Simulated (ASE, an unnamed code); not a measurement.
# Convergence of a linear-scaling basis for antifluorite-type Na2S, size series (2256 atoms)

Wanted: errors and times of a linear-scaling basis for antifluorite-type Na2S, size series (2256 atoms). A setting counts as converged where the r.m.s. difference of forces stays under 1 % of the r.m.s. force.

Method: Kohn-Sham DFT, LDA, PAW (set soft_2), localised support functions (medium), in the unnamed code.

**1. The structure**

The cell holds 2256 atoms: 752 S and 1504 Na. Cell: a = 13.080 Å, b = 13.080 Å, c = 307.380 Å, α = 90.0°, β = 90.0°, γ = 90.0°. It derives from Na2S (fluorite-type), repeated 2×2×47. Antifluorite-type Na2S (a = 6.54 Å), 2 x 2 x 47 conventional cells; every coordinate displaced by a Gaussian of 0.03 Å.

Limits known from the start: The Brillouin zone is sampled at Γ only, in a cell whose shortest periodic width is 13 Å.

**2. Support functions medium**

This cell is solved in support functions at the level medium, which serves as the reference here; no plane-wave run stands beside it.

input.yaml reads:

```yaml
crystal:
  lattice:
    - [13.08, 0.0, 0.0]
    - [0.0, 13.08, 0.0]
    - [0.0, 0.0, 307.38]
  atoms:
    - { symbol: S, position: [0.00351, 0.00317, 0.99991] }
    - { symbol: Na, position: [0.12425, 0.12701, 0.00528] }
    - { symbol: Na, position: [0.37367, 0.3742, 0.0159] }
    - { symbol: S, position: [0.00116, 0.25339, 0.01064] }
    - { symbol: Na, position: [0.12636, 0.37021, 0.01603] }
    - { symbol: Na, position: [0.3769, 0.12525, 0.00533] }
    - { symbol: S, position: [0.25504, 0.99919, 0.01069] }
    - { symbol: Na, position: [0.3777, 0.12219, 0.0159] }
    - { symbol: Na, position: [0.12238, 0.37448, 0.00528] }
    - { symbol: S, position: [0.25219, 0.254, 2.0e-05] }
    - { symbol: Na, position: [0.37557, 0.37577, 0.00541] }
    - { symbol: Na, position: [0.12228, 0.12811, 0.01603] }
    - { symbol: S, position: [0.99884, 0.00173, 0.02114] }
    - { symbol: Na, position: [0.12418, 0.12691, 0.02655] }
    - { symbol: Na, position: [0.37613, 0.3764, 0.03713] }
    - { symbol: S, position: [0.99932, 0.25362, 0.03179] }
    - { symbol: Na, position: [0.12475, 0.37659, 0.03718] }
    - { symbol: Na, position: [0.37628, 0.12955, 0.02662] }
    - { symbol: S, position: [0.25024, 0.99854, 0.0319] }
    - { symbol: Na, position: [0.37606, 0.12019, 0.03721] }
    - { symbol: Na, position: [0.12438, 0.37326, 0.02636] }
    - { symbol: S, position: [0.25272, 0.25262, 0.02124] }
    - { symbol: Na, position: [0.37557, 0.37558, 0.02667] }
    - { symbol: Na, position: [0.12508, 0.12589, 0.03724] }
    - { symbol: S, position: [0.99813, 0.99801, 0.04256] }
    - { symbol: Na, position: [0.12137, 0.12591, 0.04794] }
    - { symbol: Na, position: [0.3756, 0.37467, 0.05845] }
    - { symbol: S, position: [0.99645, 0.25293, 0.05327] }
    - { symbol: Na, position: [0.1221, 0.3698, 0.05859] }
    - { symbol: Na, position: [0.37591, 0.12786, 0.04783] }
    - { symbol: S, position: [0.25034, 0.99893, 0.05309] }
    - { symbol: Na, position: [0.3725, 0.12375, 0.05859] }
    [... 2218 atom lines left out ...]
    - { symbol: S, position: [0.74692, 0.49941, 0.98945] }
    - { symbol: Na, position: [0.87536, 0.6203, 0.99458] }
    - { symbol: Na, position: [0.62281, 0.87479, 0.98409] }
    - { symbol: S, position: [0.75083, 0.75456, 0.97874] }
    - { symbol: Na, position: [0.87043, 0.8745, 0.98404] }
    - { symbol: Na, position: [0.62558, 0.6251, 0.99462] }
kpoints:
  mp_grid: { grid: [1, 1, 1] }
hamiltonian:
  xc: lda
scf:
  occupations: { method: fermi_dirac, width: 0.025 }
  eigensolver: { kind: { support_functions: { accuracy: medium } } }
  max_iter: 150
output:
  forces: true
  eigenvalues: true
```

Command:

```
> dft run input.yaml --threads 32 --pin off --max-ram 143360MiB --backend cuda --events-out ev --progress --plain --runs-dir out
```

Numbers of over 12 decimals in the logs are rounded to 6 here.

Log:

```text
Warning: scf.eigensolver.kind.support_functions: disabling space-group detection — the functions' gradient is summed over unrotated k-points, so no spatial operation reduces the k-mesh or symmetrises the density; time reversal is kept, so that k and −k are solved as one point where they differ and the mesh holds both, and exact exchange and, on two spinor components, a DFT+U term hold to it where the run has them: [...]
settings of this run that can trade accuracy for cost: scf.eigensolver.kind.support_functions [...]
Engine: dft, aarch64-unknown-linux-gnu
Pseudopotentials: kind: paw
Pseudopotential: S, paw, valence charge 6, recommended cutoff 420 eV (normal), S.paw
Pseudopotential: Na, paw, valence charge 9, recommended cutoff 420 eV (normal), Na.paw
Functional definition: SPW92
  exchange = slater_x
  correlation = pw_c
device memory: the entry about to start is reckoned to put 61.7 GiB on a device that reports 182.5 GiB free
GPU FFT provider: cuFFT
GPU libraries: cuBLAS 13.8.1, cuFFT 12.4.0, cuSOLVER 12.3.2
GPU matrix products: emulated (plane waves: as basis.precision tells), large ones in fixed point in workspaces of 1.00 GiB
Crystal: 2256 atoms, lattice volume = 52588.538 Å³
Basis set: ecut = 420 eV, 1026963 PW (Γ)
Bands: 9897, of which v1, the nominal top of the filled ones, is band 9024 counted from 1 (9023 counted from 0)
Symmetry: 1 space group operations
k-points: 1
Non-local potential: S, projectors of the file, l = 0: 2, l = 1: 2, l = 2: 2
Non-local potential: Na, projectors of the file, l = 0: 3, l = 1: 2, l = 2: 1
PAW form: soft (Blöchl's): semilocal exchange-correlation on the pseudo side does not see the compensation charge
PAW frozen core: S, regenerated for the run's functional, and the local potential with it (the file was generated under x = pbe(κ = 0.804, μ = 0.219515), c = pbe(β = 0.066725))
PAW frozen core: Na, regenerated for the run's functional, and the local potential with it (the file was generated under x = pbe(κ = 0.804, μ = 0.219515), c = pbe(β = 0.066725))
PAW one-centre angular grid: S, 110 points (default); XC on 64 Gauss nodes
PAW one-centre angular grid: Na, 110 points (default); XC on 64 Gauss nodes
Initial density: superposition of atomic densities (chi_scale 0.1, normalization cell, long waves kept (reshape's long-wave potential 0.09 eV rms))
Initial wavefunctions: pseudopotential atomic-orbital guess
GPU buffer pool allocated for 17496000 grid points (all kernels)
Eigensolver: Support functions (medium, 60×60×1296 points, laid for a spacing of at most 0.237286 Å, radius 4.267795 Å, 2 species' potentials softened for the grid, 2 wholly corrected for its errors in the mean over positions, 2 with the egg-box correction, energy correction by stochastic trace)
Functional: x = slater, c = lda
SCF iter   1: F=—  HF=-2862116.504302 eV  |F-HF|=—  |Δ(HF+E_count)|=         —  Δρ=3.41e-2  dr2=4.75e2  ethr=1.00e-1
preconditioner: auto → Resta (q_TF=auto, 2.283 Å⁻¹)  ε∞=11.0  [insulator: Δε(μ)=2.127 eV  Ē_g=7.953 eV  σ=0.025 eV  W_gap=1.00  n_scr=10618 (ndim 8)  ℏωp=12.6 eV  f_vac=0.000  D(μ)=0.00/eV (n_scr^D=0)  ε∞_Penn≈3.5]
SCF iter   2: F=—  HF=-2862150.791779 eV  |F-HF|=—  |Δ(HF+E_count)|=    3.43e1  Δρ=1.31e-2  dr2=8.31e1  ethr=2.63e-3
SCF iter   3: F=—  HF=-2862137.739134 eV  |F-HF|=—  |Δ(HF+E_count)|=    1.31e1  Δρ=6.31e-3  dr2=3.78e1  ethr=4.60e-4  κ⁻¹=1.0e0(r=1)
SCF iter   4: F=—  HF=-2862133.314110 eV  |F-HF|=—  |Δ(HF+E_count)|=    4.43e0  Δρ=4.29e-3  dr2=1.19e1  ethr=2.09e-4  κ⁻¹=2.4e-1(r=2)
SCF iter   5: F=—  HF=-2862132.622072 eV  |F-HF|=—  |Δ(HF+E_count)|=   6.92e-1  Δρ=1.28e-3  dr2=1.25e0  ethr=6.62e-5  κ⁻¹=1.9e-2(r=3)
SCF iter   6: F=—  HF=-2862133.341025 eV  |F-HF|=—  |Δ(HF+E_count)|=   7.19e-1  Δρ=8.91e-4  dr2=2.91e-1  ethr=6.94e-6  κ⁻¹=8.3e-4(r=4)
SCF iter   7: F=—  HF=-2862133.561237 eV  |F-HF|=—  |Δ(HF+E_count)|=   2.20e-1  Δρ=4.02e-4  dr2=3.40e-2  ethr=1.61e-6  κ⁻¹=1.1e-5(r=5)
SCF iter   8: F=—  HF=-2862133.581827 eV  |F-HF|=—  |Δ(HF+E_count)|=   2.06e-2  Δρ=1.24e-4  dr2=3.16e-3  ethr=1.89e-7  κ⁻¹=3.3e-6(r=6)
SCF iter   9: F=—  HF=-2862133.601346 eV  |F-HF|=—  |Δ(HF+E_count)|=   1.95e-2  Δρ=1.73e-5  dr2=2.60e-4  ethr=1.75e-8  κ⁻¹=1.3e-6(r=7)
SCF iter  10: F=—  HF=-2862133.615566 eV  |F-HF|=—  |Δ(HF+E_count)|=   1.42e-2  Δρ=9.46e-6  dr2=6.74e-5  ethr=1.44e-9  κ⁻¹=1.0e-6(r=7)
SCF iter  11: F=—  HF=-2862133.626598 eV  |F-HF|=—  |Δ(HF+E_count)|=   1.10e-2  Δρ=5.02e-6  dr2=7.70e-6  ethr=3.74e-10  κ⁻¹=1.4e-6(r=7)
SCF iter  12: F=-2862133.626596 eV  HF=-2862133.626598 eV  |F-HF|=2.08e-6  |Δ(HF+E_count)|=   5.73e-7  Δρ=3.26e-6  dr2=2.60e-6  ethr=4.27e-11
SCF 1 converged in 12 iterations: F = -2862133.748702 eV  dr2 = 2.60e-6
  greatest PAW one-centre occupation: 0.999 electrons in one spin orbital (limit 2), on the Na atom at site 1565 (counted from 0), in its partial waves of l = 0
SCF converged after 12 iterations
Stability not checked: this state was not tested for a lower state beside it, because the mixer in use, unlike msr1, does not test its closes by its own steps (another_mixer; see scf.mixing.algorithm and scf.lower_state_search)
Free energy (F): -2862133.748702 eV
Harris-Foulkes:  -2862133.748704 eV  (|F-HF|=2.08e-6)
Internal energy: -2862133.748702 eV  (E = F + TS)
E sigma→0 (E₀):  -2862133.748702 eV
Fermi energy:    2.969354 eV
--- Per-component energies (eV) ---
  E_band       = -335707.035190
  E_kinetic    = 262527.061007
  E_local      = -2122219.866616  (includes V_loc(G=0)·N_el)
  E_nonlocal   = 197496.118627
  E_softening  = -0.544714  (part of E_nonlocal)
  E_grid_corr  = -0.473175  (part of E_nonlocal)
  E_hartree    = 766232.662472
  E_xc         = -130258.708671
  E_vxc        = -141303.999509  (∫ρ·V_xc dr)
  E_paw        = -795645.657746  (= ΣΔE_a)
  E_vpaw       = -64670.299539  (= ΣTr[D̂ρ^β])
  E_aug_tail   = -0.014159  (compensation charges beyond the density's cutoff)
  E_ewald      = -1040592.324666
  E_core_change = 327.103153  (= ΣΔE_core)
  E_smearing   = -0.000000  (= −TS)
  E_closure    = 0.000002  (closes the sum)
  E_support_correction = -0.122105  (second-order, or where that is not computed along the SCF)
  E_support_correction_error = 1.2e-2  (of E_support_correction; not in F)
  Σ components = -2862133.748702   (vs F -2862133.748702, Δ=0.00e0)
--- Forces (eV/Å), atoms counted from 1 ---
[... 2256 lines of forces left out ...]
  max |Σ_I F_I| component: 5.09e-3 eV/Å
--- Band table (eV) ---
[... left out ...]
```

Wall time 53 s (1 × NVIDIA GB200 with 32 threads of Arm Neoverse V2, shared host); peak memory 9 GiB.

That memory is the host's; the program planned up to 61.7 GiB on the GPU. Forces of this run were stored rounded, and per-atom blocks of the log weren't kept.

The program notes that the band table was not solved further than the SCF left it and it switched symmetry off.

Numbers from this run:

* free energy: -2862133.7487 eV
* free energy per atom: -1268.6763 eV/atom
* SCF cycles: 12
* r.m.s. force component: 0.09609 eV/Å
* longest force: 0.5271 eV/Å
* Fermi energy: 2.969 eV
* gap (highest filled to lowest empty level): 1.932 eV

Length of the force by element:

```
element  coordination  atoms  mean length of the force (eV/Å)  spread   least   most
     Na           all   1504                            0.124  0.0538  0.0106  0.393
      S           all    752                            0.196  0.0884  0.0161  0.527
```

The levels nearest the highest filled one (over half full), pooled over k-points and spins:

```
level less the highest filled one (eV)  occupation
                               -0.0649           2
                               -0.0477           2
                               -0.0381           2
                               -0.0351           2
                               -0.0046           2
                                     0           2
                                  1.93           0
                                  1.95           0
                                  1.99           0
                                  2.02           0
                                  2.02           0
                                  2.06           0
```

**3. Local order**

These statistics describe the geometry on which the runs were made.

Density 1.85 g/cm³, 23.31 Å³ an atom.

Pair distribution functions g(r), in bins of 0.1 Å:

```
r (Å)  total  Na-Na   Na-S    S-S
 2.65   0.02   0.00   0.04   0.00
 2.75   2.84   0.00   6.40   0.00
 2.85   8.83   0.00  19.90   0.00
 2.95   0.65   0.00   1.46   0.00
 3.05   0.00   0.00   0.00   0.00
 3.15   0.34   0.77   0.00   0.00
 3.25   4.97  11.20   0.00   0.00
 3.35   1.62   3.65   0.00   0.00
 3.45   0.01   0.02   0.00   0.00
 3.55   0.00   0.00   0.00   0.00
 3.65   0.00   0.00   0.00   0.00
 3.75   0.00   0.00   0.00   0.00
 3.85   0.00   0.00   0.00   0.00
 3.95   0.00   0.00   0.00   0.00
 4.05   0.00   0.00   0.00   0.00
 4.15   0.00   0.00   0.00   0.00
 4.25   0.00   0.00   0.00   0.00
 4.35   0.00   0.00   0.00   0.00
 4.45   0.02   0.03   0.00   0.04
 4.55   2.94   4.47   0.00   8.57
 4.65   7.08  10.60   0.00  21.50
 4.75   0.37   0.56   0.00   1.15
 4.85   0.00   0.00   0.00   0.01
 4.95   0.00   0.00   0.00   0.00
 5.05   0.00   0.00   0.00   0.00
 5.15   0.00   0.00   0.00   0.00
 5.25   0.02   0.00   0.04   0.00
 5.35   3.06   0.00   6.89   0.00
 5.45   6.64   0.00  14.90   0.00
 5.55   0.60   0.51   0.84   0.00
 5.65   2.25   5.06   0.00   0.00
 5.75   0.61   1.36   0.00   0.00
 5.85   0.00   0.01   0.00   0.00
 5.95   0.00   0.00   0.00   0.00
 6.05   0.00   0.00   0.00   0.00
 6.15   0.00   0.00   0.00   0.00
 6.25   0.00   0.00   0.00   0.00
 6.35   0.00   0.00   0.00   0.01
 6.45   0.45   0.67   0.00   1.35
 6.55   1.94   2.92   0.00   5.82
 6.65   0.21   0.31   0.00   0.62
 6.75   0.00   0.00   0.00   0.00
 6.85   0.00   0.00   0.00   0.00
 6.95   0.01   0.00   0.02   0.00
```

Bonds by pair of elements; cutoffs follow the first minimum of g(r), held within bounds set by covalent radii, and pairs that aren't listed don't count as bonded:

```
pair A-B  cutoff (Å)  bonds  mean length (Å)  spread (Å)  shortest (Å)  B about A  A about B
    Na-S        3.33   6016             2.83       0.043          2.68          4          8
```

How many atoms have how many bonded neighbours:

```
element  mean     4    8
     Na     4  1504    0
      S     8     0  752
```

Bond angles, per cent of each kind in bins of 5°:

```
angle (°)  Na-S-Na  S-Na-S
    65–70     14.0     0.0
    70–75     28.8     0.0
    75–80      0.0     0.0
    80–85      0.0     0.0
    85–90      0.0     0.0
    90–95      0.0     0.0
   95–100      0.0     0.0
  100–105      0.0     0.1
  105–110     28.3    65.6
  110–115     14.5    34.4
  115–120      0.0     0.0
  120–125      0.0     0.0
  125–130      0.0     0.0
  130–135      0.0     0.0
  135–140      0.0     0.0
  140–145      0.0     0.0
  145–150      0.0     0.0
  150–155      0.0     0.0
  155–160      0.0     0.0
  160–165      0.0     0.0
  165–170      0.0     0.0
  170–175      0.1     0.0
  175–180     14.2     0.0
```

Bond angles (no mean is given where the spread exceeds 20°):

```
  angle  count  mean (°)  spread (°)
Na-S-Na  21056         -           -
 S-Na-S   9024       110         1.3
```

First main peaks of g(r), for some of the pairs, lie near 3.27 Å (Na-Na), 2.83 Å (Na-S) and 4.62 Å (S-S). Counting bonds as in the table, all Na atoms have 4 and all S atoms have 8 bonded neighbours.

A closer look about S565, which bears the longest force: 9 atoms, nearest first, numbered in the order of the input, with positions taken from that point.

```
  atom      x      y      z  distance (Å)  bonds      Fx      Fy  Fz (eV/Å)
  S565   0.00   0.00   0.00          0.00      8  -0.451   0.040     -0.270
 Na566   1.52   1.62   1.56          2.71      4   0.173   0.060      0.056
   Na9   1.51  -1.63   1.56          2.72      4   0.192   0.003      0.058
 Na557   1.48  -1.64  -1.68          2.78      4   0.236   0.051     -0.021
Na1139  -1.74  -1.64   1.54          2.84      4   0.106   0.040      0.082
Na1698  -1.77   1.62   1.57          2.87      4   0.141   0.074     -0.002
Na1128   1.57   1.69  -1.72          2.88      4   0.037  -0.109      0.001
Na1683  -1.74  -1.61  -1.66          2.89      4   0.098  -0.060     -0.110
Na2252  -1.72   1.58  -1.72          2.90      4   0.024   0.116      0.106
```

The column of bonds counts only the pairs Na-S within 3.33 Å; other neighbours, such as metal atoms beside each other in a compound, aren't counted, and periodic images can show an atom twice.

**4. Truncated density matrix**

Cutting the density matrix at a range is meant to remove the step that grows fastest with size; it needs a cell with a gap.

This step: Kohn-Sham DFT, LDA, PAW (set soft_2), localised support functions (medium), truncated density matrix (unnamed code).

input.yaml, the sections that differ from step 2:

```yaml
scf:
  occupations: { method: fermi_dirac, width: 0.025 }
  eigensolver:
    kind:
      support_functions: { accuracy: medium, density_matrix: { truncated: {} } }
  max_iter: 150
output:
  forces: true
# crystal, kpoints, hamiltonian: as in step 2
```

Log:

```text
[...]
GPU FFT provider: cuFFT
GPU libraries: cuBLAS 13.8.1, cuFFT 12.4.0, cuSOLVER 12.3.2
[...]
Crystal: 2256 atoms, lattice volume = 52588.538 Å³
Basis set: ecut = 420 eV, 1026963 PW (Γ)
Bands: 9262, of which v1, the nominal top of the filled ones, is band 9024 counted from 1 (9023 counted from 0)
[... 1 set-up line as in the run before ...]
k-points: 1
[...]
GPU buffer pool allocated for 17496000 grid points (all kernels)
[...]
SCF iter   1: F=—  HF=-2862116.591588 eV  |F-HF|=—  |Δ(HF+E_count)|=         —  Δρ=3.41e-2  dr2=4.75e2  ethr=1.00e-1
[...]
SCF iter  12: F=—  HF=-2862133.600836 eV  |F-HF|=—  |Δ(HF+E_count)|=   8.79e-3  Δρ=4.53e-6  dr2=7.59e-6  ethr=1.49e-10
SCF iter  13: F=-2862133.599242 eV  HF=-2862133.599244 eV  |F-HF|=1.78e-6  |Δ(HF+E_count)|=   1.59e-3  Δρ=1.33e-6  dr2=2.29e-6  ethr=4.21e-11
WARN: states of the grid below an occupied one that the support functions miss were sought only among those that the levels near the highest filled one couple to: one that couples little to each, as a local one in a large cell, is not found (with such a state the run ended in a higher one, [...]
SCF 1 converged in 13 iterations: F = -2862133.726809 eV  dr2 = 2.29e-6
[...]
SCF converged after 13 iterations
[...]
Free energy (F): -2862133.726809 eV
[...]
Internal energy: -2862133.726809 eV  (E = F + TS)
E sigma→0 (E₀):  -2862133.726809 eV
Fermi energy:    2.969093 eV
[...]
Σ components = -2862133.726809   (vs F -2862133.726809, Δ=0.00e0)
--- Forces (eV/Å), atoms counted from 1 ---
[... 2256 lines of forces left out ...]
  max |Σ_I F_I| component: 5.38e-3 eV/Å
```

Wall time 30 s (1 × NVIDIA GB200 with 32 threads); peak memory 8.8 GiB.

That memory is the host's; the program planned up to 55.6 GiB on the GPU.

The program notes that the search for missed states was only partial.

Forces differ from the reference by 0.013 meV/Å r.m.s., 0.014 % of their size, well within a tolerance of 1 %. It took 0.56 times the reference's time, which goes against the count of work (plane waves, k-points, bands and cycles).

**5. The ladder side by side**

Differences are against the support-function reference (Kohn-Sham DFT, LDA, PAW (set soft_2), localised support functions (medium)), whose r.m.s. force component is 0.0961 eV/Å. Energies are set beside the reference only for runs with its functional, potentials and electron count. Times are for 1 × NVIDIA GB200 with 32 threads of Arm Neoverse V2, shared host.

```
                     run  Δ force, r.m.s. (meV/Å)  share of r.m.s. force (%)  Δ energy (meV/atom)  cycles  time  host memory (GiB)  planned on the GPU (GiB)
               reference                        -                          -                    -      12  53 s                9.0                        62
truncated density matrix                    0.013                     0.0138               0.0097      13  30 s                8.8                        56
```

**6. Results**

- free energy per atom: -1268.6763 eV/atom
- density: 1.853 g/cm³
- r.m.s. force component: 0.09609 eV/Å
- gap (highest filled to lowest empty level): 1.932 eV
- wall time of the 2 DFT runs: 82 s

What this shows: Of the numerical variants, truncated density matrix (0.014 %) stays within 1 % of the reference.

Filled and empty levels are parted by 1.93 eV at Γ alone; the mesh holds the band edges only if they fold onto it, so the gap at this level can be narrower or closed, while local or semilocal functionals tend to narrow gaps against experiment. Counting bonds as in the table, all Na atoms have 4 and all S atoms have 8 bonded neighbours.

[Logs are printed without paths, hosts, clocks, repeated set-up lines and the standing remarks that a program may print on its own settings, such as how far it seeks lower states.]

[Hosts, paths, dates, database ids (printed as entryN), source tags and the programs' standing remarks are cut or masked in the printed files.]
